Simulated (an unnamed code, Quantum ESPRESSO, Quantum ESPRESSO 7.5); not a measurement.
# 2H-TiI2, 1 layer in an electric field

Aim: how 2H-TiI2, 1 layer screens a field along its normal, and what the field does to its bands.

Calculated with Quantum ESPRESSO 7.5; plane-wave DFT, vdW-DF-cx, GBRV ultrasoft pseudopotentials made under PBE (geometry and cross-check by the unnamed code with PAW datasets; geometry under PBE).

**1. The structure**

The cell holds 3 atoms: 2 I and 1 Ti. Cell: a = 3.865 Å, b = 3.865 Å, c = 20.798 Å, α = 90.0°, β = 90.0°, γ = 120.0°. It derives from TiI2. Vacuum lies along c.

This sheet is a model structure: its symmetry is held, and its stability is not tested here.

**2. Geometry from the unnamed code**

A relaxation in the unnamed code fixes the structure of this slab for the runs on it.

File input.yaml:

```yaml
crystal:
  lattice:
    - [3.86496, 0.0, 0.0]
    - [-1.93248, 3.3471535446, 0.0]
    - [0.0, 0.0, 20.7976807306]
  atoms:
    - { symbol: I, position: [0.3333333333, 0.6666666667, 0.4086994175] }
    - { symbol: Ti, position: [0.0, 0.0, 0.5] }
    - { symbol: I, position: [0.3333333333, 0.6666666667, 0.5913005825] }
kpoints:
  mp_grid: { grid: [12, 12, 1] }
hamiltonian:
  xc: pbe
scf:
  occupations: { method: fermi_dirac, width: 0.05 }
  convergence: { dr2_threshold: 1.0e-08 }
efield:
  axis: 3
  dipole_correction: true
  ramp_position: 0.97
  ramp_width: 0.04
relax:
  f_tol: 0.01
  cell: { fix: [c, alpha, beta] }
output:
  write_potential: true
  write_density: true
  volumetric_format: npy
```

Run with:

```sh
> dft run input.yaml --threads 4 --pin off --max-ram 8192MiB --backend cpu --events-out ev --progress --plain --runs-dir out
```

Numbers of over 12 decimals in the logs are rounded to 6 here.

Log:

```text
Warning: relax.cell: scf.convergence.dr2_threshold = 1e-8 eV is looser than the 3e-10 eV advised for a relaxation that steers and ends on the stress (1e-10 eV for each atom of the cell: 3). What an SCF threshold leaves in a stress goes as its square root, and in the free energy as the threshold itself, and one threshold admits the most on a small cell: [figures from the program's tests cut] Set scf.convergence.dr2_threshold to 3e-10 eV or tighter. The threshold is an SCF's pass mark: one that does not reach it within its budget of iterations ends unconverged, or closes short of it on a stop that the run arms, and scf.convergence.dr2_threshold's page says what that costs each kind of run
Engine: dft, aarch64-unknown-linux-gnu
Pseudopotentials: kind: paw
Pseudopotential: I, paw, valence charge 17, recommended cutoff 420 eV (normal), I.paw
Pseudopotential: Ti, paw, valence charge 12, recommended cutoff 420 eV (normal), Ti.paw
Functional definition: PBE
  parameter kappa = 0.804
  parameter beta = 0.066725
  exchange = pbe_x(kappa = kappa, mu = beta*pi^2/3)
  correlation = pbe_c(beta = beta)
Crystal: 3 atoms, lattice volume = 269.052 Å³
Basis set: ecut = 420 eV, 5301 PW (Γ), exchange–correlation on 54×54×288 points (8 copies of the dense FFT grid, shifted against one another)
Bands: 28, of which v1, the nominal top of the filled ones, is band 23 counted from 1 (22 counted from 0)
Symmetry: 6 space group operations
k-points: 19 of 144 (time reversal used)
Non-local potential: I, projectors of the file, l = 0: 2, l = 1: 2, l = 2: 2, l = 3: 2
Non-local potential: Ti, projectors of the file, l = 0: 3, l = 1: 2, l = 2: 3, l = 3: 1
PAW form: soft (Blöchl's): semilocal exchange-correlation on the pseudo side does not see the compensation charge
PAW one-centre angular grid: I, 590 points (default); XC on 64 Gauss nodes
PAW one-centre angular grid: Ti, 590 points (default); XC on 64 Gauss nodes
Initial density: superposition of atomic densities (neutral atoms: chi_scale 0, normalization atom), corrected by the library's trained network
Initial wavefunctions: pseudopotential atomic-orbital guess
Functional: x = pbe(κ = 0.804, μ = 0.219515), c = pbe(β = 0.066725)
SCF iter   1: F=—  HF=-17527.356158 eV  |F-HF|=—  |Δ(HF+E_count)|=         —  Δρ=2.48e-3  dr2=1.95e-2  ethr=1.77e-3  p=-0.000 e·Å  D=-9.80e-5 V/Å  ΔV_dip=0.00 eV  dr2_dipole=1.13e-7  V_vac-E_F(+/−)=3.74/3.74 eV  ⟨swp⟩=10.0  Hψ=2832  notcnv=0
efield: sawtooth ramp at fractional position 0.9700 (set: `efield.ramp_position`, or a place that a band, a saddle search or an elastic batch's reference lends), width 0.0400; the density the first Hamiltonian is built on has a dipole p = -0.000 e·Å; the dipole correction subtracts the counter field D = -9.80e-5 V/Å, which shifts the + side's vacuum level by +0.00 eV against the − side's; the planar-averaged density in the ramp window peaks in size at 2.0e-5 e/Å³
preconditioner: auto → Resta (q_TF=auto, 2.033 Å⁻¹)  ε∞=2.8  [insulator: Δε(μ)=0.570 eV  Ē_g=7.187 eV  σ=0.050 eV  W_gap=0.99  n_scr=42 (ndim 8)  ℏωp=9.6 eV  f_vac=0.643  D(μ)=0.02/eV (n_scr^D=0)  ε∞_Penn≈2.8  vacuum switching on, ρ_ref=3.7e-3 e/Å³]
SCF iter   2: F=—  HF=-17527.355556 eV  |F-HF|=—  |Δ(HF+E_count)|=   6.03e-4  Δρ=1.19e-3  dr2=2.70e-3  ethr=4.24e-5  p=0.000 e·Å  D=6.45e-6 V/Å  ΔV_dip=-0.00 eV  dr2_dipole=5.66e-8  V_vac-E_F(+/−)=3.66/3.66 eV  ⟨swp⟩=3.3  Hψ=1243  notcnv=0
SCF iter   3: F=—  HF=-17527.357132 eV  |F-HF|=—  |Δ(HF+E_count)|=   1.58e-3  Δρ=3.73e-4  dr2=4.47e-4  ethr=5.88e-6  p=-0.000 e·Å  D=-7.16e-5 V/Å  ΔV_dip=0.00 eV  dr2_dipole=2.75e-7  V_vac-E_F(+/−)=3.59/3.59 eV  ⟨swp⟩=2.0  Hψ=701  notcnv=0
SCF iter   4: F=—  HF=-17527.357382 eV  |F-HF|=—  |Δ(HF+E_count)|=   2.50e-4  Δρ=4.21e-4  dr2=1.02e-3  ethr=9.73e-7  p=0.000 e·Å  D=7.51e-5 V/Å  ΔV_dip=-0.00 eV  dr2_dipole=2.84e-7  V_vac-E_F(+/−)=3.61/3.62 eV  ⟨swp⟩=2.2  Hψ=785  notcnv=0  recentre
SCF iter   5: F=—  HF=-17527.357251 eV  |F-HF|=—  |Δ(HF+E_count)|=   1.30e-4  Δρ=1.95e-4  dr2=1.30e-4  ethr=9.73e-7  p=-0.000 e·Å  D=-3.18e-6 V/Å  ΔV_dip=0.00 eV  dr2_dipole=1.51e-9  V_vac-E_F(+/−)=3.59/3.59 eV  ⟨swp⟩=2.1  Hψ=778  notcnv=0
SCF iter   6: F=—  HF=-17527.357278 eV  |F-HF|=—  |Δ(HF+E_count)|=   2.67e-5  Δρ=4.11e-5  dr2=5.44e-6  ethr=2.82e-7  p=-0.000 e·Å  D=-2.88e-5 V/Å  ΔV_dip=0.00 eV  dr2_dipole=5.69e-8  V_vac-E_F(+/−)=3.59/3.59 eV  ⟨swp⟩=2.2  Hψ=616  notcnv=0
SCF iter   7: F=—  HF=-17527.357320 eV  |F-HF|=—  |Δ(HF+E_count)|=   4.20e-5  Δρ=9.04e-6  dr2=8.87e-7  ethr=1.18e-8  p=0.000 e·Å  D=7.11e-5 V/Å  ΔV_dip=-0.00 eV  dr2_dipole=2.41e-7  V_vac-E_F(+/−)=3.59/3.59 eV  ⟨swp⟩=2.0  Hψ=747  notcnv=0
SCF iter   8: F=—  HF=-17527.357320 eV  |F-HF|=—  |Δ(HF+E_count)|=  5.28e-10  Δρ=3.05e-6  dr2=2.32e-8  ethr=1.93e-9  p=0.000 e·Å  D=3.50e-6 V/Å  ΔV_dip=-0.00 eV  dr2_dipole=2.10e-11  V_vac-E_F(+/−)=3.59/3.59 eV  ⟨swp⟩=2.0  Hψ=615  notcnv=0
SCF iter   9: F=-17527.357320 eV  HF=-17527.357320 eV  |F-HF|=5.71e-9  |Δ(HF+E_count)|=   5.72e-8  Δρ=9.06e-7  dr2=1.99e-9  ethr=2.17e-11  p=0.000 e·Å  D=3.63e-6 V/Å  ΔV_dip=-0.00 eV  dr2_dipole=1.74e-12  V_vac-E_F(+/−)=3.59/3.59 eV  ⟨swp⟩=9.8  Hψ=3329  notcnv=0
SCF 1 converged in 9 iterations: F = -17527.357320 eV  dr2 = 1.99e-9
  greatest PAW one-centre occupation: 0.999 electrons in one spin orbital (limit 2), on the I atom at site 2 (counted from 0), in its partial waves of l = 2
relax step   1: F+E_penalty+E_count = -17527.35732021 eV  Δ(F+E_penalty+E_count) = +0.000e0 eV  max|allowed force component| = 7.585e-1 eV/Å  Δτ_max = 0.0000 Å  P = -1.374 GPa  Ω = 269.052 Å³  fix = [c, alpha, beta]  reactions: c -1.715 GPa  (9 SCF iters, accepted)
Crystal: 3 atoms, lattice volume = 263.604 Å³
Basis set: ecut = 420 eV, 5169 PW (Γ), exchange–correlation on 54×54×288 points (8 copies of the dense FFT grid, shifted against one another)
Initial density: handed on by an earlier stage of this run
Initial wavefunctions: those handed on with the density
iter 1 solved again at ethr=9.80e-4 eV; its pass at ethr=3.10e-3 eV (dr2=4.51e-1 eV) is discarded
SCF iter   1: F=—  HF=-17527.470608 eV  |F-HF|=—  |Δ(HF+E_count)|=         —  Δρ=8.89e-3  dr2=4.55e-1  ethr=9.80e-4  p=0.000 e·Å  D=1.06e-6 V/Å  ΔV_dip=-0.00 eV  dr2_dipole=1.25e-10  V_vac-E_F(+/−)=3.84/3.84 eV  ⟨swp⟩=1.0  Hψ=3577  notcnv=0
[...]
SCF iter   8: F=—  HF=-17527.486747 eV  |F-HF|=—  |Δ(HF+E_count)|=   2.25e-8  Δρ=2.14e-6  dr2=3.29e-8  ethr=5.43e-10  p=0.000 e·Å  D=8.80e-6 V/Å  ΔV_dip=-0.00 eV  dr2_dipole=8.24e-9  V_vac-E_F(+/−)=3.41/3.41 eV  ⟨swp⟩=2.0  Hψ=615  notcnv=0
SCF iter   9: F=-17527.486747 eV  HF=-17527.486747 eV  |F-HF|=1.99e-9  |Δ(HF+E_count)|=   4.87e-9  Δρ=5.77e-7  dr2=9.27e-10  ethr=2.17e-11  p=-0.000 e·Å  D=-2.58e-6 V/Å  ΔV_dip=0.00 eV  dr2_dipole=8.61e-11  V_vac-E_F(+/−)=3.41/3.41 eV  ⟨swp⟩=9.3  Hψ=3120  notcnv=0
SCF 3 converged in 9 iterations: F = -17527.486747 eV  dr2 = 9.27e-10
  greatest PAW one-centre occupation: 0.999 electrons in one spin orbital (limit 2), on the I atom at site 0 (counted from 0), in its partial waves of l = 2
relax step   3: F+E_penalty+E_count = -17527.48674687 eV  Δ(F+E_penalty+E_count) = -7.835e-2 eV  max|allowed force component| = 1.046e-1 eV/Å  Δτ_max = 0.1091 Å  P = -0.225 GPa  Ω = 257.095 Å³  energy of the carried Pulay correction = +4.312e-4 eV  fix = [c, alpha, beta]  reactions: c -0.238 GPa  (9 SCF iters, accepted)
[...]
relax step   4: F+E_penalty+E_count = -17527.48939560 eV  Δ(F+E_penalty+E_count) = -2.649e-3 eV  max|allowed force component| = 1.785e-2 eV/Å  Δτ_max = 0.0075 Å  P = -0.036 GPa  Ω = 255.009 Å³  energy of the carried Pulay correction = +5.084e-4 eV  fix = [c, alpha, beta]  reactions: c -0.042 GPa  (8 SCF iters, accepted)
[...]
relax step   5: F+E_penalty+E_count = -17527.48947111 eV  Δ(F+E_penalty+E_count) = -7.550e-5 eV  max|allowed force component| = 2.937e-4 eV/Å  Δτ_max = 0.0017 Å  P = +0.001 GPa  Ω = 254.667 Å³  energy of the carried Pulay correction = +5.211e-4 eV  fix = [c, alpha, beta]  reactions: c -0.000 GPa  (5 SCF iters, accepted)
Initial wavefunctions: pseudopotential atomic-orbital guess (no wavefunctions were taken with the density)
iter 1 solved again at ethr=1.32e-6 eV; its pass at ethr=3.10e-3 eV (dr2=6.05e-4 eV) is discarded
SCF iter   1: F=—  HF=-17527.488820 eV  |F-HF|=—  |Δ(HF+E_count)|=         —  Δρ=2.71e-5  dr2=2.91e-7  ethr=1.32e-6  p=-0.000 e·Å  D=-3.55e-6 V/Å  ΔV_dip=0.00 eV  dr2_dipole=4.17e-11  V_vac-E_F(+/−)=3.39/3.39 eV  ⟨swp⟩=3.4  Hψ=4246  notcnv=0
efield: sawtooth ramp at fractional position 0.9700 (set: `efield.ramp_position`, or a place that a band, a saddle search or an elastic batch's reference lends), width 0.0400; the density the first Hamiltonian is built on has a dipole p = -0.000 e·Å; the dipole correction subtracts the counter field D = -3.55e-6 V/Å, which shifts the + side's vacuum level by +0.00 eV against the − side's; the planar-averaged density in the ramp window peaks in size at 1.2e-5 e/Å³
eigensolver tolerance schedule: the retry pair's looser diagonalisation over-reported the residual by 2076.33 of it (diagonalisation noise at 7.45 of the residual, at the tolerance the schedule requests for it); recorded, not acted on — ethr = c·dr2/N_el stays at c = 1.0e-1
preconditioner: auto → Resta (q_TF=auto, 2.051 Å⁻¹)  ε∞=2.7  [insulator: Δε(μ)=0.683 eV  Ē_g=7.608 eV  σ=0.050 eV  W_gap=1.00  n_scr=42 (ndim 8)  ℏωp=9.9 eV  f_vac=0.648  D(μ)=0.00/eV (n_scr^D=0)  ε∞_Penn≈2.7  vacuum switching on, ρ_ref=4.2e-3 e/Å³]
SCF iter   2: F=—  HF=-17527.488867 eV  |F-HF|=—  |Δ(HF+E_count)|=   4.70e-5  Δρ=1.35e-5  dr2=7.41e-8  ethr=6.33e-10  p=-0.000 e·Å  D=-5.05e-6 V/Å  ΔV_dip=0.00 eV  dr2_dipole=1.74e-11  V_vac-E_F(+/−)=3.39/3.39 eV  ⟨swp⟩=3.3  Hψ=1191  notcnv=0
SCF iter   3: F=-17527.488867 eV  HF=-17527.488867 eV  |F-HF|=1.18e-9  |Δ(HF+E_count)|=   9.84e-8  Δρ=2.25e-6  dr2=5.55e-9  ethr=2.17e-11  p=-0.000 e·Å  D=-2.72e-6 V/Å  ΔV_dip=0.00 eV  dr2_dipole=1.50e-10  V_vac-E_F(+/−)=3.39/3.39 eV  ⟨swp⟩=10.6  Hψ=3886  notcnv=0
SCF 6 converged in 3 iterations: F = -17527.488867 eV  dr2 = 5.55e-9
relax step   6: F+E_penalty+E_count = -17527.48886716 eV  Δ(F+E_penalty+E_count) = +6.039e-4 eV  max|allowed force component| = 3.605e-4 eV/Å  Δτ_max = 0.0000 Å  P = +0.002 GPa  Ω = 254.667 Å³  fix = [c, alpha, beta]  reactions: c +0.001 GPa  stress off target by 2.59e-3 GPa on what of the cell is left free  SCF on the basis re-selected at this cell (its energy is not comparable with the rows above)  (3 SCF iters)
basis re-selected at this cell: Δ(F+E_penalty+E_count) = +6.039e-4 eV, ΔP = +0.001 GPa vs the last step (what re-selecting the basis moved, of the pressure what is left beyond the Pulay correction that the steps carried, after the strain that the cell walked since its last selection, with what the two solves' SCF thresholds leave and, on support functions, any second-order correction that the steps lacked; it is no m [...]
WARN: The output density's exchange-correlation potential varies sharply where the density is thin. Do not read a vacuum level from v_tot or v_xc, or from such a field of the output density. On a cell that repeats whose density bears no net charge and no dipole along the vacuum's axis use v_es (v_loc + v_h of the components); under efield.dipole_correction with no amplitude use v_es + v_field, which holds any externa [...]
SCF converged after 3 iterations
Free energy (F): -17527.488867 eV
Harris-Foulkes:  -17527.488867 eV  (|F-HF|=1.18e-9)
Internal energy: -17527.488762 eV  (E = F + TS)
E sigma→0 (E₀):  -17527.488814 eV
Entropy (-TS):   -0.000106 eV (-0.035 meV/atom)
Fermi energy:    1.370484 eV
Dipole field:    D = -0.000017 V/Å  (p = -0.000024 e·Å, saw-weighted, corrected)
Work function:   Φ+ = 3.3861 eV   Φ− = 3.3857 eV
Levels:          The Fermi level and band energies are counted from a zero that moves with the ramp; work functions are not
--- Per-component energies (eV) ---
  E_band       = -1302.244983
  E_kinetic    = 650.310483
  E_local      = -33122.849319  (includes V_loc(G=0)·N_el)
  E_nonlocal   = -171.178819
  E_hartree    = 16362.983229
  E_xc         = -353.444885
  E_vxc        = -379.066646  (∫ρ·V_xc dr)
  E_paw        = -10681.176789  (= ΣΔE_a)
  E_vpaw       = -1005.424175  (= ΣTr[D̂ρ^β])
  E_aug_tail   = 0.000078  (compensation charges beyond the density's cutoff)
  E_efield     = 0.000000  (sawtooth field / dipole correction)
  E_vefield    = 0.000166  (∫n·V_field dr)
  E_ewald      = 9787.867261
  E_smearing   = -0.000106  (= −TS)
  E_closure    = -0.000000  (closes the sum)
  Σ components = -17527.488867   (vs F -17527.488867, Δ=0.00e0)
--- Forces (eV/Å), atoms counted from 1 ---
  atom   1  I      0.00000000     0.00000000    -0.00034827
  atom   2  Ti    -0.00000000    -0.00000000    -0.00000916
  atom   3  I      0.00000000     0.00000000     0.00036197
  max |Σ_I F_I| component: 4.54e-6 eV/Å
--- Stress (GPa, compression-positive) ---
        0.002588       0.000000       0.000000
        0.000000       0.002588       0.000000
        0.000000       0.000000       0.000791
  P = ⅓ Tr σ = 0.0020 GPa (0.020 kbar)
--- Band table (eV; the first three rows and the last of 19) ---
  k-point 0: bands = [... 19 lower, -1.6001, -1.1001, -1.1001, 0.8487, 2.0354, 2.0354, 2.1024, 2.1024, ... 1 higher]
  k-point 1: bands = [... 19 lower, -1.6192, -1.3879, -1.2141, 0.8377, 1.9830, 1.9916, 2.0653, 2.1233, ... 1 higher]
  k-point 2: bands = [... 19 lower, -2.0501, -1.6768, -1.4903, 0.7547, 1.8616, 1.9832, 1.9984, 2.3224, ... 1 higher]
  k-point 18: bands = [... 19 lower, -3.6996, -3.6740, -2.0916, 1.0832, 1.7669, 2.2851, 2.5263, 2.9995, ... 1 higher]
--- Relaxed structure (5 steps of the walk, 5 accepted, 1 SCFs on fresh bases) ---
  F+E_penalty+E_count = -17527.48886716 eV   max|allowed force component| = 3.605e-4 eV/Å   (the final SCF, on the basis selected at the relaxed cell)
  cell:  # Å, volume = 254.6674 Å³
    - [3.760226, -7.75189532986487e-18, 0]
    - [-1.880113, 3.256451, 0]
    - [0, 0, 20.7976807306]
  atoms:
    - { symbol: I, position: [0.333333, 0.666667, 0.413045] }
    - { symbol: Ti, position: [0, -2.8783559898885975e-17, 0.500000] }
    - { symbol: I, position: [0.333333, 0.666667, 0.586955] }
```

It took 20 s on 4 threads of Arm Neoverse V1, shared host; peak memory 0.58 GiB; 75 s of CPU time.

Step by step:

| step | energy less that of the first step (eV) | largest force component (eV/Å) | pressure (GPa) | volume (Å³) |
| --- | --- | --- | --- | --- |
| 1 | 0.0000 | 0.7585 | -1.37 | 269.05 |
| 2 | -0.0511 | 0.7948 | 0.43 | 263.60 |
| 3 | -0.1294 | 0.1046 | -0.23 | 257.09 |
| 4 | -0.1321 | 0.0178 | -0.04 | 255.01 |
| 5 | -0.1322 | 0.0003 | 0.00 | 254.67 |
| 6* | -0.1315 | 0.0004 | 0.00 | 254.67 |

Relaxation steps marked * repeat the geometry before them on a plane-wave basis chosen anew for their cell, so energy and pressure can jump there.

Forces are held to the 6 operations that the run works with; a distortion that breaks them can't arise in this run.

| cell as run | before | after | change |
| --- | --- | --- | --- |
| a (Å) | 3.865 | 3.760 | -2.7 % |
| b (Å) | 3.865 | 3.760 | -2.7 % |

The atoms that moved most (Å, along periodic axes as changes of fractional coordinates times the final cell, across vacuum about the mean position):

| atom | dx | dy | dz | length |
| --- | --- | --- | --- | --- |
| I3 | 0.000 | 0.000 | -0.090 | 0.090 |
| I1 | 0.000 | 0.000 | 0.090 | 0.090 |

Final coordinates:

```xyz
3
Lattice="3.7602 0.0000 0.0000 -1.8801 3.2565 0.0000 0.0000 0.0000 20.7977" Properties=species:S:1:pos:R:3
I     0.0000    2.1710    8.5904
Ti    0.0000    0.0000   10.3988
I     0.0000    2.1710   12.2073
```

Read from the output:

```
free energy                                                      : -17527.4889 eV
energy at zero smearing                                          : -17527.4888 eV
Fermi energy                                                     : 1.370 eV
gap by band count                                                : 0.6829 eV
symmetry operations                                              : 6
dipole along the normal                                          : -2.44e-5 e·Å
vacuum level at the upper face over a Fermi level inside the gap : 3.386 eV
vacuum level at the lower face over a Fermi level inside the gap : 3.386 eV
```

(Continued in part 2 of 6.)

[Logs are printed without paths, hosts, clocks, repeated set-up lines and the standing remarks that a program may print on its own settings, such as how far it seeks lower states.]

[Hosts, paths, dates, database ids (printed as entryN), source tags and the programs' standing remarks are cut or masked in the printed files.]

[Maps of the electrostatic potential energy from the unnamed code leave out the sawtooth potential of an applied field or a dipole correction, so their vacuum need not be flat; planar profiles and work functions include it.]
